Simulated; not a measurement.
# Dielectric response of CaF2 (110) films

How well do thin fluorite CaF2 (110) films screen a perpendicular field?

Method: plane-wave DFT, PBEsol, built-in PAW.

This is a report of a sequence of runs, with most program output left out.

## (1) Starting point

The cell holds 12 atoms: 4 Ca and 8 F. Its edges and angles: a = 3.861 Å, b = 5.460 Å, c = 23.791 Å, α = 90.0°, β = 90.0°, γ = 90.0°. It derives from CaF2 (fluorite CaF2). Vacuum lies along c.

Coordinates:

```cif
data_structure
_symmetry_space_group_name_H-M 'P 1'
_symmetry_Int_Tables_number 1
_cell_length_a 3.8608
_cell_length_b 5.4600
_cell_length_c 23.7912
_cell_angle_alpha 90.000
_cell_angle_beta 90.000
_cell_angle_gamma 90.000
_cell_volume 501.52
loop_
_atom_site_label
_atom_site_type_symbol
_atom_site_fract_x
_atom_site_fract_y
_atom_site_fract_z
_atom_site_occupancy
Ca1 Ca 0.50000 0.50000 0.37829 1
F2 F 0.00000 0.75000 0.37829 1
F3 F 0.00000 0.25000 0.37829 1
Ca4 Ca 0.00000 0.00000 0.45943 1
F5 F 0.50000 0.25000 0.45943 1
F6 F 0.50000 0.75000 0.45943 1
Ca7 Ca 0.50000 0.50000 0.54057 1
F8 F 0.00000 0.75000 0.54057 1
F9 F 0.00000 0.25000 0.54057 1
Ca10 Ca 0.00000 0.00000 0.62171 1
F11 F 0.50000 0.25000 0.62171 1
F12 F 0.50000 0.75000 0.62171 1
```

## (2) Relaxation, 12 atoms, units 4

The structure is relaxed first, because levels and dipoles at a surface follow the positions of the outer atoms.

File input.yaml:

```yaml
crystal:
  lattice:
    - [3.86080303, 0.0, 0.0]
    - [0.0, 5.46, 0.0]
    - [0.0, 0.0, 23.7912045379]
  atoms:
    - { symbol: Ca, position: [0.5, 0.5, 0.3782910607] }
    - { symbol: F, position: [0.0, 0.75, 0.3782910607] }
    - { symbol: F, position: [0.0, 0.25, 0.3782910607] }
    - { symbol: Ca, position: [0.0, 0.0, 0.4594303536] }
    - { symbol: F, position: [0.5, 0.25, 0.4594303536] }
    - { symbol: F, position: [0.5, 0.75, 0.4594303536] }
    - { symbol: Ca, position: [0.5, 0.5, 0.5405696464] }
    - { symbol: F, position: [0.0, 0.75, 0.5405696464] }
    - { symbol: F, position: [0.0, 0.25, 0.5405696464] }
    - { symbol: Ca, position: [0.0, 0.0, 0.6217089393] }
    - { symbol: F, position: [0.5, 0.25, 0.6217089393] }
    - { symbol: F, position: [0.5, 0.75, 0.6217089393] }
kpoints:
  mp_grid: { grid: [8, 6, 1] }
hamiltonian:
  xc: pbesol
scf:
  occupations: { method: fixed }
  convergence: { dr2_threshold: 1.0e-09 }
efield:
  axis: 3
  dipole_correction: true
  ramp_position: 0.97
  ramp_width: 0.06
relax:
  f_tol: 0.003
  max_steps: 100
output:
  eigenvalues: true
  write_potential: true
  write_density: true
  volumetric_format: npy
```

Started as:

```sh
$ dft run input.yaml --threads 4 --pin off --max-ram 12288MiB --backend cpu --events-out ev --progress --plain --runs-dir out
```

Elapsed: 1.7 min, on 4 threads of Arm Neoverse V2, shared host; peak memory 1.2 GiB; 6.7 min of CPU time.

The steps of the relaxation:

| step | energy less that of the first step (eV) | largest force component (eV/Å) |
| --- | --- | --- |
| 1 | 0.0000 | 1.4286 |
| 2 | -0.3772 | 0.3993 |
| 3 | -0.4325 | 0.2153 |
| 4 | -0.4444 | 0.0401 |
| 5 | -0.4296 | 0.2368 |
| 6 | -0.4451 | 0.0036 |
| 7 | -0.4451 | 0.0011 |

Relaxation step 5 was tried and not accepted.

Forces are held to the 4 operations that the run works with; a distortion that breaks them can't arise in this run.

The atoms that moved most (Å):

| atom | dx | dy | dz | length |
| --- | --- | --- | --- | --- |
| Ca10 | 0.000 | 0.000 | -0.232 | 0.232 |
| Ca1 | 0.000 | 0.000 | 0.232 | 0.232 |
| Ca4 | 0.000 | 0.000 | -0.112 | 0.112 |
| Ca7 | 0.000 | 0.000 | 0.112 | 0.112 |
| F2 | 0.000 | -0.079 | 0.031 | 0.085 |
| F3 | 0.000 | 0.079 | 0.031 | 0.085 |
| F12 | 0.000 | 0.079 | -0.031 | 0.085 |
| F11 | 0.000 | -0.079 | -0.031 | 0.085 |

The relaxed structure:

```cif
data_structure
_symmetry_space_group_name_H-M 'P 1'
_symmetry_Int_Tables_number 1
_cell_length_a 3.8608
_cell_length_b 5.4600
_cell_length_c 23.7912
_cell_angle_alpha 90.000
_cell_angle_beta 90.000
_cell_angle_gamma 90.000
_cell_volume 501.52
loop_
_atom_site_label
_atom_site_type_symbol
_atom_site_fract_x
_atom_site_fract_y
_atom_site_fract_z
_atom_site_occupancy
Ca1 Ca 0.50000 0.50000 0.38805 1
F2 F 0.00000 0.73561 0.37961 1
F3 F 0.00000 0.26439 0.37961 1
Ca4 Ca 0.00000 0.00000 0.45473 1
F5 F 0.50000 0.24742 0.46144 1
F6 F 0.50000 0.75258 0.46144 1
Ca7 Ca 0.50000 0.50000 0.54527 1
F8 F 0.00000 0.74742 0.53856 1
F9 F 0.00000 0.25258 0.53856 1
Ca10 Ca 0.00000 0.00000 0.61195 1
F11 F 0.50000 0.23561 0.62039 1
F12 F 0.50000 0.76439 0.62039 1
```

This step gave:

* gap on the k-mesh: 5.887 eV
* dipole along the normal: 3.39e-7 e·Å
* ionisation energy, upper face: 6.859 eV
* electron affinity, upper face: 0.9713 eV

Running mean over 1.93 Å of the planar mean; the ramp of the sawtooth is left out. Table of electron's electrostatic potential energy less the highest filled level by z:

z (Å), electron's electrostatic potential energy less the highest filled level (eV) and a bar from the least value:
```
      3.0       6.86 ##############################
      3.5       6.86 ##############################
      4.0       6.86 ##############################
      4.5       6.86 ##############################
      5.0       6.86 ##############################
      5.5       6.86 ##############################
      6.0       6.86 ##############################
      6.5       6.84 ##############################
      7.0       6.79 ##############################
      7.5       6.40 ############################
      8.0       4.40 #####################
      8.5       1.48 ###########
      9.0      -0.12 ######
      9.5      -1.11 ##
     10.0      -1.72 
     10.5      -1.38 #
     11.0      -0.67 ####
     11.5      -0.19 #####
     12.0      -0.08 ######
     12.5      -0.34 #####
     13.0      -0.96 ###
     13.5      -1.63 
     14.0      -1.57 #
     14.5      -0.71 ####
     15.0       0.38 #######
     15.5       2.63 ###############
     16.0       5.48 #########################
     16.5       6.66 #############################
     17.0       6.82 ##############################
     17.5       6.85 ##############################
     18.0       6.86 ##############################
     18.5       6.86 ##############################
     19.0       6.86 ##############################
     19.5       6.86 ##############################
     20.0       6.86 ##############################
     20.5       6.86 ##############################
```

The relaxation took 7 steps and lowered the energy by 0.45 eV; the largest force on the free atoms ends at 0.0011 eV/Å.

The gap is 5.89 eV, with the valence edge 6.86 eV and the conduction edge 0.97 eV under the upper vacuum level.

## (3) Single point, 12 atoms, units 4, field 0.1 V/Å

A sawtooth potential applies the field, turning back in the middle of the vacuum. With the dipole correction the typed value is the field outside the slab. The induced dipole is small, so the SCF threshold is tight.

File input.yaml:

```yaml
crystal:
  lattice:
    - [3.86080303, 0.0, 0.0]
    - [0.0, 5.46, 0.0]
    - [0.0, 0.0, 23.7912045379]
  atoms:
    - { symbol: Ca, position: [0.5, 0.5, 0.3880521542] }
    - { symbol: F, position: [0.0, 0.7356088537, 0.3796102606] }
    - { symbol: F, position: [0.0, 0.2643911463, 0.3796102606] }
    - { symbol: Ca, position: [0.0, 0.0, 0.4547289995] }
    - { symbol: F, position: [0.5, 0.2474200059, 0.4614364298] }
    - { symbol: F, position: [0.5, 0.7525799941, 0.4614364298] }
    - { symbol: Ca, position: [0.5, 0.5, 0.5452709986] }
    - { symbol: F, position: [0.0, 0.7474200031, 0.5385635722] }
    - { symbol: F, position: [0.0, 0.2525799969, 0.5385635722] }
    - { symbol: Ca, position: [0.0, 0.0, 0.6119478451] }
    - { symbol: F, position: [0.5, 0.2356088559, 0.6203897387] }
    - { symbol: F, position: [0.5, 0.7643911441, 0.6203897387] }
kpoints:
  mp_grid: { grid: [8, 6, 1] }
hamiltonian:
  xc: pbesol
scf:
  occupations: { method: fixed }
  convergence: { dr2_threshold: 1.0e-10 }
efield:
  axis: 3
  dipole_correction: true
  ramp_position: 0.9675
  ramp_width: 0.0649
  amplitude: 0.1
output:
  write_potential: true
  write_density: true
  volumetric_format: npy
```

The job ended after 19 s (4 threads; peak memory 1.2 GiB).

Numbers from this step:

```yaml
gap_on_the_k_mesh: 5.575 eV
dipole_along_the_normal: 0.05310 e·Å
```

The dipole is 0.0531 e·Å, and the gap on the mesh 5.575 eV.

## (4) Atoms held, 12 atoms, units 4, field -0.1 V/Å

input.yaml: that of step 3 with these lines changed.

```diff
@@ -30,3 +30,3 @@
   ramp_width: 0.0649
-  amplitude: 0.1
+  amplitude: -0.1
 output:
```

Elapsed: 19 s, on 4 threads; peak memory 1.2 GiB; 76 s of CPU time.

The dipole is -0.0531 e·Å, and the gap on the mesh 5.575 eV.

## (5) Response with the atoms held, 12 atoms, units 4

This step: plane-wave DFT, PBEsol, built-in PAW; response to a field along the normal, atoms held.

The two fields give this film's response with the atoms held: the electronic part.

This step gave:

```yaml
equivalent_conductor_thickness_p_eps_0ae: 4.558 Å
distance_between_the_outer_atoms: 5.728 Å
thickness: 7.722 Å
```

Local field over the applied field, running mean. From the potentials at -0.1 and 0.1 V/Å; running mean over 1.93 Å, taken twice. The local field over applied field by z:

| z (Å) | local field over applied field |
| --- | --- |
| 4.5 | 1.000 |
| 5.0 | 0.999 |
| 5.5 | 0.997 |
| 6.0 | 0.989 |
| 6.5 | 0.968 |
| 7.0 | 0.918 |
| 7.5 | 0.830 |
| 8.0 | 0.712 |
| 8.5 | 0.588 |
| 9.0 | 0.488 |
| 9.5 | 0.429 |
| 10.0 | 0.410 |
| 10.5 | 0.413 |
| 11.0 | 0.426 |
| 11.5 | 0.438 |
| 12.0 | 0.440 |
| 12.5 | 0.434 |
| 13.0 | 0.421 |
| 13.5 | 0.410 |
| 14.0 | 0.414 |
| 14.5 | 0.448 |
| 15.0 | 0.526 |
| 15.5 | 0.638 |
| 16.0 | 0.764 |
| 16.5 | 0.872 |
| 17.0 | 0.943 |
| 17.5 | 0.979 |
| 18.0 | 0.993 |
| 18.5 | 0.998 |
| 19.0 | 0.999 |
| 19.5 | 1.000 |

Electrons, planar mean, per unit field. Table of induced electron density by z:

| z (Å) | induced electron density (e/Å³ per V/Å) |
| --- | --- |
| 4.16 | 3.0e-7 |
| 4.61 | 9.1e-7 |
| 5.06 | 3.1e-6 |
| 5.35 | 6.4e-6 |
| 5.80 | 2.0e-5 |
| 6.25 | 6.0e-5 |
| 6.69 | 1.7e-4 |
| 7.14 | 4.5e-4 |
| 7.43 | 8.4e-4 |
| 7.88 | 0.00193 |
| 8.33 | 0.00326 |
| 8.77 | 0.00127 |
| 9.22 | 5.7e-4 |
| 9.67 | -0.00209 |
| 9.96 | -5.3e-4 |
| 10.41 | 0.00191 |
| 10.85 | -5.7e-4 |
| 11.30 | -0.00145 |
| 11.75 | -0.00102 |
| 12.04 | 0.00102 |
| 12.49 | 0.00145 |
| 12.94 | 5.7e-4 |
| 13.38 | -0.00191 |
| 13.83 | 5.3e-4 |
| 14.13 | 0.00209 |
| 14.57 | -5.7e-4 |
| 15.02 | -0.00127 |
| 15.46 | -0.00326 |
| 15.91 | -0.00193 |
| 16.36 | -8.4e-4 |
| 16.65 | -4.5e-4 |
| 17.10 | -1.7e-4 |
| 17.55 | -6.0e-5 |
| 17.99 | -2.0e-5 |
| 18.44 | -6.4e-6 |
| 18.74 | -3.1e-6 |
| 19.18 | -9.0e-7 |
| 19.63 | -3.0e-7 |

By hand: between -0.1 and 0.1 V/Å the dipole changes by 0.1062 e·Å, a slope of 0.5310 e·Å²/V. A perfect conductor of thickness t has p = ε₀AEt, so t = 180.95 × 0.5310 / 21.080 = 4.56 Å (e/ε₀ = 180.95 V·Å, A in Å²).

The induced dipole is that of a conductor 4.56 Å thick.

## (6) Field on, atoms free, 12 atoms, field 0.05 V/Å

This step: plane-wave DFT, PBEsol, built-in PAW.

Now the atoms may follow the field. A weak field makes forces of meV/Å to tens of meV/Å, so the force tolerance is set well below the usual one.

input.yaml: that of step 4 with these lines changed.

```diff
@@ -28,5 +28,8 @@
   dipole_correction: true
-  ramp_position: 0.9675
-  ramp_width: 0.0649
-  amplitude: -0.1
+  ramp_position: 0.97
+  ramp_width: 0.06
+  amplitude: 0.05
+relax:
+  f_tol: 0.0006
+  max_steps: 70
 output:
```

Elapsed: 42 s, on 4 threads; peak memory 1.1 GiB; 2.7 min of CPU time.

No atom moved by 0.005 Å in the relaxation.

Numbers from this step:

```
gap on the k-mesh       : 5.852 eV
dipole along the normal : 0.04159 e·Å
```

The relaxation took 4 steps and lowered the energy by 3.8e-4 eV; the largest force on the free atoms ends at 3.3e-4 eV/Å.

The dipole is 0.0416 e·Å, and the gap on the mesh 5.852 eV.

## (7) Relaxing in the field, 12 atoms, field -0.05 V/Å

The opposite sign, again from the field-free geometry; the difference of the two cancels what relaxes without a field.

input.yaml: that of step 6 with these lines changed.

```diff
@@ -30,3 +30,3 @@
   ramp_width: 0.06
-  amplitude: 0.05
+  amplitude: -0.05
 relax:
```

The job ended after 42 s (4 threads; peak memory 1.1 GiB).

No atom moved by 0.005 Å in the relaxation.

The relaxation took 4 steps and lowered the energy by 3.8e-4 eV; the largest force on the free atoms ends at 3.3e-4 eV/Å.

The dipole is -0.0416 e·Å, and the gap on the mesh 5.852 eV.

## (8) Response with the atoms relaxed, 12 atoms, units 4

This step: plane-wave DFT, PBEsol, built-in PAW; response to a field along the normal, atoms relaxed.

The two relaxed runs give the static response.

Numbers from this step:

| Item | Value |
| --- | --- |
| equivalent conductor thickness p/(ε₀AE) | 7.139 Å |

Local field over the applied field, running mean. From the potentials at -0.05 and 0.05 V/Å; running mean over 1.93 Å, taken twice. Table of local field over applied field by z:

| z (Å) | local field over applied field |
| --- | --- |
| 4.5 | 1.000 |
| 5.0 | 0.999 |
| 5.5 | 0.997 |
| 6.0 | 0.988 |
| 6.5 | 0.956 |
| 7.0 | 0.877 |
| 7.5 | 0.767 |
| 8.0 | 0.570 |
| 8.5 | 0.373 |
| 9.0 | 0.192 |
| 9.5 | 0.00634 |
| 10.0 | -0.0117 |
| 10.5 | 0.0145 |
| 11.0 | 0.115 |
| 11.5 | 0.235 |
| 12.0 | 0.252 |
| 12.5 | 0.195 |
| 13.0 | 0.0604 |
| 13.5 | 0.00410 |
| 14.0 | -0.0256 |
| 14.5 | 0.0739 |
| 15.0 | 0.277 |
| 15.5 | 0.443 |
| 16.0 | 0.664 |
| 16.5 | 0.821 |
| 17.0 | 0.911 |
| 17.5 | 0.976 |
| 18.0 | 0.993 |
| 18.5 | 0.998 |
| 19.0 | 0.999 |
| 19.5 | 1.000 |

The induced dipole is that of a conductor 7.14 Å thick.

## (9) Relaxing the slab, 18 atoms, units 6

This step: plane-wave DFT, PBEsol, built-in PAW.

System of this step: CaF2 (110), 6 units. The cell holds 18 atoms: 6 Ca and 12 F. Its edges and angles: a = 3.861 Å, b = 5.460 Å, c = 27.652 Å, α = 90.0°, β = 90.0°, γ = 90.0°. It derives from CaF2 (fluorite CaF2). Vacuum lies along c.

The next thickness, treated alike, so that differences show the interior and the faces cancel.

File input.yaml:

```yaml
crystal:
  lattice:
    - [3.86080303, 0.0, 0.0]
    - [0.0, 5.46, 0.0]
    - [0.0, 0.0, 27.6520075632]
  atoms:
    - { symbol: Ca, position: [0.5, 0.5, 0.3254736561] }
    - { symbol: F, position: [0.0, 0.75, 0.3254736561] }
    - { symbol: F, position: [0.0, 0.25, 0.3254736561] }
    - { symbol: Ca, position: [0.0, 0.0, 0.3952841937] }
    - { symbol: F, position: [0.5, 0.25, 0.3952841937] }
    - { symbol: F, position: [0.5, 0.75, 0.3952841937] }
    - { symbol: Ca, position: [0.5, 0.5, 0.4650947312] }
    - { symbol: F, position: [0.0, 0.75, 0.4650947312] }
    - { symbol: F, position: [0.0, 0.25, 0.4650947312] }
    - { symbol: Ca, position: [0.0, 0.0, 0.5349052688] }
    - { symbol: F, position: [0.5, 0.25, 0.5349052688] }
    - { symbol: F, position: [0.5, 0.75, 0.5349052688] }
    - { symbol: Ca, position: [0.5, 0.5, 0.6047158063] }
    - { symbol: F, position: [0.0, 0.75, 0.6047158063] }
    - { symbol: F, position: [0.0, 0.25, 0.6047158063] }
    - { symbol: Ca, position: [0.0, 0.0, 0.6745263439] }
    - { symbol: F, position: [0.5, 0.25, 0.6745263439] }
    - { symbol: F, position: [0.5, 0.75, 0.6745263439] }
kpoints:
  mp_grid: { grid: [8, 6, 1] }
hamiltonian:
  xc: pbesol
scf:
  occupations: { method: fixed }
  convergence: { dr2_threshold: 1.0e-09 }
efield:
  axis: 3
  dipole_correction: true
  ramp_position: 0.97
  ramp_width: 0.06
relax:
  f_tol: 0.003
  max_steps: 100
output:
  eigenvalues: true
  write_potential: true
  write_density: true
  volumetric_format: npy
  elf: true
```

Elapsed: 3.6 min, on 4 threads; peak memory 1.7 GiB; 14 min of CPU time.

The steps of the relaxation:

| step | energy less that of the first step (eV) | largest force component (eV/Å) |
| --- | --- | --- |
| 1 | 0.0000 | 1.4271 |
| 2 | -0.3513 | 0.3009 |
| 3 | -0.4052 | 0.1495 |
| 4 | -0.4157 | 0.0447 |
| 5 | -0.4079 | 0.2185 |
| 6 | -0.4162 | 0.0033 |
| 7 | -0.4162 | 0.0012 |

Relaxation step 5 was tried and not accepted.

Forces are held to the 4 operations that the run works with; a distortion that breaks them can't arise in this run.

The atoms that moved most (Å):

| atom | dx | dy | dz | length |
| --- | --- | --- | --- | --- |
| Ca16 | 0.000 | 0.000 | -0.242 | 0.242 |
| Ca1 | 0.000 | 0.000 | 0.242 | 0.242 |
| F18 | 0.000 | 0.078 | -0.062 | 0.099 |
| F17 | 0.000 | -0.078 | -0.062 | 0.099 |
| F3 | 0.000 | 0.078 | 0.062 | 0.099 |
| F2 | 0.000 | -0.078 | 0.062 | 0.099 |
| F15 | 0.000 | 0.012 | -0.064 | 0.065 |
| F14 | 0.000 | -0.012 | -0.064 | 0.065 |

The relaxation took 7 steps and lowered the energy by 0.42 eV; the largest force on the free atoms ends at 0.0012 eV/Å.

The gap is 5.86 eV, with the valence edge 6.77 eV and the conduction edge 0.91 eV under the upper vacuum level.

## (10) Single point, 18 atoms, units 6, field 0.1 V/Å

File input.yaml:

```yaml
crystal:
  lattice:
    - [3.86080303, 0.0, 0.0]
    - [0.0, 5.46, 0.0]
    - [0.0, 0.0, 27.6520075632]
  atoms:
    - { symbol: Ca, position: [0.5, 0.5, 0.3342187713] }
    - { symbol: F, position: [0.0, 0.7357901507, 0.3277061856] }
    - { symbol: F, position: [0.0, 0.2642098493, 0.3277061856] }
    - { symbol: Ca, position: [0.0, 0.0, 0.3932492225] }
    - { symbol: F, position: [0.5, 0.2477688691, 0.3976057904] }
    - { symbol: F, position: [0.5, 0.7522311309, 0.3976057904] }
    - { symbol: Ca, position: [0.5, 0.5, 0.4673391412] }
    - { symbol: F, position: [0.0, 0.749018622, 0.4650097127] }
    - { symbol: F, position: [0.0, 0.250981378, 0.4650097127] }
    - { symbol: Ca, position: [0.0, 0.0, 0.5326608631] }
    - { symbol: F, position: [0.5, 0.249018623, 0.5349902866] }
    - { symbol: F, position: [0.5, 0.750981377, 0.5349902866] }
    - { symbol: Ca, position: [0.5, 0.5, 0.6067507806] }
    - { symbol: F, position: [0.0, 0.747768871, 0.6023942089] }
    - { symbol: F, position: [0.0, 0.252231129, 0.6023942089] }
    - { symbol: Ca, position: [0.0, 0.0, 0.6657812278] }
    - { symbol: F, position: [0.5, 0.2357901481, 0.6722938126] }
    - { symbol: F, position: [0.5, 0.7642098519, 0.6722938126] }
kpoints:
  mp_grid: { grid: [8, 6, 1] }
hamiltonian:
  xc: pbesol
scf:
  occupations: { method: fixed }
  convergence: { dr2_threshold: 1.0e-10 }
efield:
  axis: 3
  dipole_correction: true
  ramp_position: 0.97
  ramp_width: 0.06
  amplitude: 0.1
output:
  write_potential: true
  write_density: true
  volumetric_format: npy
```

Elapsed: 43 s, on 4 threads; peak memory 1.9 GiB; 2.8 min of CPU time.

The dipole is 0.0784 e·Å, and the gap on the mesh 5.333 eV.

## (11) Single point, 18 atoms, units 6, field -0.1 V/Å

input.yaml: that of step 10 with these lines changed.

```diff
@@ -36,3 +36,3 @@
   ramp_width: 0.06
-  amplitude: 0.1
+  amplitude: -0.1
 output:
```

Wall time 43 s (4 threads); peak memory 1.9 GiB; 2.8 min of CPU time.

The dipole is -0.0784 e·Å, and the gap on the mesh 5.333 eV.

## (12) Response with the atoms held, 18 atoms, units 6

This step: plane-wave DFT, PBEsol, built-in PAW; response to a field along the normal, atoms held.

Local field over the applied field, running mean. From the potentials at -0.1 and 0.1 V/Å; running mean over 1.93 Å, taken twice. The local field over applied field by z:

z (Å), local field over applied field and a bar from the least value:
```
      4.5      1.000 ##############################
      5.0      0.999 ##############################
      5.5      0.997 ##############################
      6.0      0.989 #############################
      6.5      0.969 ############################
      7.0      0.920 ##########################
      7.5      0.834 ######################
      8.0      0.716 ################
      8.5      0.592 #########
      9.0      0.492 ####
      9.5      0.431 #
     10.0      0.411 
     10.5      0.413 
     11.0      0.424 #
     11.5      0.434 #
     12.0      0.437 #
     12.5      0.435 #
     13.0      0.431 #
     13.5      0.428 #
     14.0      0.428 #
     14.5      0.430 #
     15.0      0.434 #
     15.5      0.437 #
     16.0      0.435 #
     16.5      0.427 #
     17.0      0.416 
     17.5      0.410 
     18.0      0.421 #
     18.5      0.469 ###
     19.0      0.558 ########
     19.5      0.678 ##############
     20.0      0.801 ####################
     20.5      0.898 #########################
     21.0      0.958 ############################
     21.5      0.985 #############################
     22.0      0.995 ##############################
     22.5      0.999 ##############################
     23.0      1.000 ##############################
```

The induced dipole is that of a conductor 6.73 Å thick.

(Continued in part 2 of 2.)

[Logs are printed without paths, hosts, clocks, repeated set-up lines and the standing remarks that a program may print on its own settings, such as how far it seeks lower states.]

[Hosts, paths, dates, database ids (printed as entryN), source tags and the programs' standing remarks are cut or masked in the printed files.]

[Maps of the electrostatic potential energy from the program leave out the sawtooth potential of an applied field or a dipole correction, so their vacuum need not be flat; planar profiles and work functions include it.]
